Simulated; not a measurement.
# Which metal contacts In2S2? The Schottky-Mott estimate

If a metal and one layer of In2S2 lined up by their vacuum levels alone, the barrier for electrons would be the work function less the affinity, and that for holes the ionisation energy less the work function. What does that give for common contact metals?

**Method.** Plane waves with PAW datasets (the program's set soft_2), PBE. Layers: cell and atoms relaxed with a dispersion term, band edges read against the vacuum level. Here the gap is 1.86 eV, the ionisation energy 6.41 eV and the affinity 4.55 eV. Metals: relaxed slabs of 7 layers at the tabulated experimental lattice constant, Fermi-Dirac smearing of 0.1 eV, Ni with spin. Labels allow 0.1 eV either way.

Results:

```
   metal  work function (eV)  barrier for electrons (eV)  barrier for holes (eV)               by the rule
Sc(0001)                3.59                       −0.96                    2.82  no barrier for electrons
 Al(111)                4.03                       −0.52                    2.38  no barrier for electrons
Hf(0001)                4.33                       −0.22                    2.08  no barrier for electrons
Ti(0001)                4.37                       −0.18                    2.04  no barrier for electrons
 Ag(111)                4.49                       −0.06                    1.92    at the conduction edge
 Mo(110)                4.56                        0.01                    1.85    at the conduction edge
 Cu(111)                4.82                        0.27                    1.59         favours electrons
  W(110)                4.84                        0.29                    1.57         favours electrons
Ru(0001)                5.01                        0.46                    1.40         favours electrons
 Ni(111)                5.06                        0.51                    1.35         favours electrons
 Pd(111)                5.24                        0.69                    1.17         favours electrons
 Au(111)                5.27                        0.72                    1.14         favours electrons
 Pt(111)                5.71                        1.16                    0.70             favours holes
```

**Answer.** By the rule the Fermi level lies over the conduction edge for 5, inside the gap for 8 and under the valence edge for 0 of the 13 metals. The middle of the gap lies 5.48 eV under the vacuum level: metals with a smaller work function favour electrons, those with a larger one holes. Worked for Cu(111): 4.82 − 4.55 = 0.27 eV and 6.41 − 4.82 = 1.59 eV, which add up to the gap, 1.86 eV.

What the numbers leave out: This is the limit without any interaction. A real contact lowers the metal's work function by compressing its electron tail, moves charge and can pin the Fermi level, so barriers at bonded contacts depend far less on the metal; van der Waals contacts come nearer to the rule. The layer is built from a prototype, and its stability was not tested. PBE gaps usually lie under quasiparticle gaps, which makes the two barriers together too small, and a missing barrier can be an artefact of that. Spin-orbit coupling is left out. The table is a selection: not every member that was run is listed.

Wall times in the study that this comes from, which may hold more runs than are used here, on shared hosts:

| run | level | formula | atoms | k-mesh | cutoff | hardware | runs | wall time |
| --- | --- | --- | --- | --- | --- | --- | --- | --- |
| cell relaxation | PBE-D3(BJ) | InS | 4 | 12×12×1 | 420 eV | 2 threads of Intel Xeon 6975P-C (Granite Rapids) | 1 | 39 s |
| SCF, bands and DOS | PBE-D3(BJ) | InS | 4 | 12×12×1 | 420 eV | 2 threads of Intel Xeon 6975P-C (Granite Rapids) | 1 | 7.5 s |
| SCF and bands | PBE-D3(BJ) | InS | 4 | 12×12×1 | 420 eV | 2 threads of Intel Xeon 6975P-C (Granite Rapids) | 2 | 7.7 to 8.2 s each |
| SCF | PBE | Sc | 7 | 14×14×1 | 420 eV to 1350 eV | 2 threads of Intel Xeon 6975P-C (Granite Rapids) | 3 | 40 s to 3.2 min each |
| SCF | LDA | Sc | 7 | 14×14×1 | 420 eV to 1061.2 eV | 2 threads of Intel Xeon 6975P-C (Granite Rapids) | 2 | 42 s to 3.1 min each |
| SCF | PBEsol | Sc | 7 | 14×14×1 | 420 eV | 2 threads of Intel Xeon 6975P-C (Granite Rapids) | 1 | 42 s |
| SCF | RPBE | Sc | 7 | 14×14×1 | 420 eV | 2 threads of Intel Xeon 6975P-C (Granite Rapids) | 1 | 43 s |
| SCF | r2SCAN | Sc | 7 | 14×14×1 | 500 eV | 2 threads of Intel Xeon 6975P-C (Granite Rapids) | 1 | 67 s |
| relaxation of atoms | PBE | Sc | 7 | 14×14×1 | 420 eV | 2 threads of Intel Xeon 6975P-C (Granite Rapids) | 1 | 50 s |
| SCF | PBE | Al | 7 | 16×16×1 | 420 eV to 570 eV | 2 threads of Arm Neoverse V2 | 3 | 8.6 to 12 s each |
| SCF | LDA | Al | 7 | 16×16×1 | 420 eV to 598.7 eV | 2 threads of Arm Neoverse V2 | 2 | 8.1 to 12 s each |
| SCF | PBEsol | Al | 7 | 16×16×1 | 420 eV | 2 threads of Arm Neoverse V2 | 1 | 7.6 s |
| SCF | RPBE | Al | 7 | 16×16×1 | 420 eV | 2 threads of Arm Neoverse V2 | 1 | 7.6 s |
| SCF | r2SCAN | Al | 7 | 16×16×1 | 500 eV | 2 threads of Arm Neoverse V2 | 1 | 16 s |
| relaxation of atoms | PBE | Al | 7 | 16×16×1 | 420 eV | 2 threads of Arm Neoverse V2 | 1 | 13 s |
| SCF | PBE | Hf | 7 | 15×15×1 | 420 eV to 1230 eV | 4 threads of Intel Xeon 6975P-C (Granite Rapids) | 3 | 51 s to 2.9 min each |
| SCF | LDA | Hf | 7 | 15×15×1 | 420 eV to 789.1 eV | 4 threads of Intel Xeon 6975P-C (Granite Rapids) | 2 | 45 to 48 s each |
| SCF | PBEsol | Hf | 7 | 15×15×1 | 420 eV | 4 threads of Intel Xeon 6975P-C (Granite Rapids) | 1 | 49 s |
| SCF | RPBE | Hf | 7 | 15×15×1 | 420 eV | 4 threads of Intel Xeon 6975P-C (Granite Rapids) | 1 | 49 s |
| SCF | r2SCAN | Hf | 7 | 15×15×1 | 500 eV | 4 threads of Intel Xeon 6975P-C (Granite Rapids) | 1 | 85 s |
| relaxation of atoms | PBE | Hf | 7 | 15×15×1 | 420 eV | 4 threads of Intel Xeon 6975P-C (Granite Rapids) | 1 | 2.8 min |
| SCF | PBE, spin-orbit | Hf | 7 | 15×15×1 | 420 eV | 4 threads of Intel Xeon 6975P-C (Granite Rapids) | 1 | 5.3 min |
| SCF | PBE | Ti | 7 | 16×16×1 | 420 eV to 1230 eV | 2 threads of Arm Neoverse N1 | 3 | 63 s to 7.6 min each |
| SCF | LDA | Ti | 7 | 16×16×1 | 420 eV to 1142.9 eV | 2 threads of Arm Neoverse N1 | 2 | 63 s to 6.5 min each |
| SCF | PBEsol | Ti | 7 | 16×16×1 | 420 eV | 2 threads of Arm Neoverse N1 | 1 | 62 s |
| SCF | RPBE | Ti | 7 | 16×16×1 | 420 eV | 2 threads of Arm Neoverse N1 | 1 | 60 s |
| SCF | r2SCAN | Ti | 7 | 16×16×1 | 500 eV | 2 threads of Arm Neoverse N1 | 1 | 2.1 min |
| relaxation of atoms | PBE | Ti | 7 | 16×16×1 | 420 eV | 2 threads of Arm Neoverse N1 | 1 | 3.1 min |
| SCF | PBE | various | 7 | 16×16×1 to 18×18×1 | 420 eV to 1800 eV | 4 threads of Arm Neoverse N1 | 24 | 37 s to 23 min each |
| SCF | LDA | various | 7 | 16×16×1 to 18×18×1 | 420 eV to 1251.7 eV | 4 threads of Arm Neoverse N1 | 16 | 36 s to 5.9 min each |
| SCF | PBEsol | various | 7 | 16×16×1 to 18×18×1 | 420 eV | 4 threads of Arm Neoverse N1 | 8 | 37 s to 1.7 min each |
| SCF | RPBE | various | 7 | 16×16×1 to 18×18×1 | 420 eV | 4 threads of Arm Neoverse N1 | 8 | 36 s to 1.7 min each |
| SCF | r2SCAN | various | 7 | 16×16×1 to 18×18×1 | 500 eV | 4 threads of Arm Neoverse N1 | 8 | 73 s to 3.1 min each |
| relaxation of atoms | PBE | various | 7 | 16×16×1 to 18×18×1 | 420 eV | 4 threads of Arm Neoverse N1 | 8 | 82 s to 4.4 min each |
| SCF | PBE, spin-orbit | various | 7 | 16×16×1 to 17×17×1 | 420 eV | 4 threads of Arm Neoverse N1 | 7 | 4.8 to 13 min each |
| SCF | PBE, spin-polarised | Ni | 7 | 19×19×1 | 420 eV to 1400 eV | 4 threads of Arm Neoverse N1 | 2 | 2.9 to 15 min each |
| SCF | LDA, spin-polarised | Ni | 7 | 19×19×1 | 420 eV to 1333.4 eV | 4 threads of Arm Neoverse N1 | 2 | 3.7 to 14 min each |
| SCF | PBEsol, spin-polarised | Ni | 7 | 19×19×1 | 420 eV | 4 threads of Arm Neoverse N1 | 1 | 2.9 min |
| SCF | RPBE, spin-polarised | Ni | 7 | 19×19×1 | 420 eV | 4 threads of Arm Neoverse N1 | 1 | 2.8 min |
| SCF | r2SCAN, spin-polarised | Ni | 7 | 19×19×1 | 500 eV | 4 threads of Arm Neoverse N1 | 1 | 34 min |
| relaxation of atoms | PBE, spin-polarised | Ni | 7 | 19×19×1 | 420 eV | 4 threads of Arm Neoverse N1 | 1 | 4.9 min |

[Logs are printed without paths, hosts, clocks, repeated set-up lines and the standing remarks that a program may print on its own settings, such as how far it seeks lower states.]
